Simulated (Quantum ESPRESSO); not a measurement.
# Energy and gap at +3 % biaxial strain: honeycomb AlN, 1 layer

How the rows were computed: Quantum ESPRESSO 7.5 driven by ASE, PBE, GBRV ultrasoft, ESM (bc1); atomic heights clamped; cell area 8.468 Å² at zero strain.

```tsv
strain (%)	energy (meV a cell)	gap on the mesh (eV)
−3	115.34	3.147
−1.5	29.20	3.037
0	0.00	2.911
+1.5	20.81	2.768
```

To predict: What are energy and gap at +3 %, and how stiff is the sheet?

**Fit.** About zero, E'' = (29.20 + 20.81 − 2 × 0.00)/1.5² = 22.23 meV per %² and E' = (20.81 − 29.20)/3 = −2.80 meV per %. With E = A K ε², where K = (C11 + C22)/2 + C12 (C11 + C12 for a hexagonal sheet), K = 22.23 × 10/(2 × 8.468) × 16.02 = 210 N/m. The parabola gives E(+3 %) = 0.00 + 3 × (−2.80) + 4.5 × 22.23 = 91.6 meV. Continuing the last slope, the gap is 2 × 2.768 − 2.911 = 2.625 eV.

**The withheld run.** E = 85.4 meV and the gap 2.608 eV. The parabola misses by +6.2 meV, too high, since bonds soften under tension. The gap's line misses by +0.017 eV.

**Limits.** Clamped heights stiffen sheets with several planes. Semilocal gap, no spin-orbit coupling.

The run (Quantum ESPRESSO, whole script of 5 runs, PBE, AlN, k-mesh 12×12×1, cutoff 40 Ry) took 32 s on 2 MPI ranks of AMD EPYC 9R45 (Zen 5), shared host.

[Logs are printed without paths, hosts, clocks, repeated set-up lines and the standing remarks that a program may print on its own settings, such as how far it seeks lower states.]
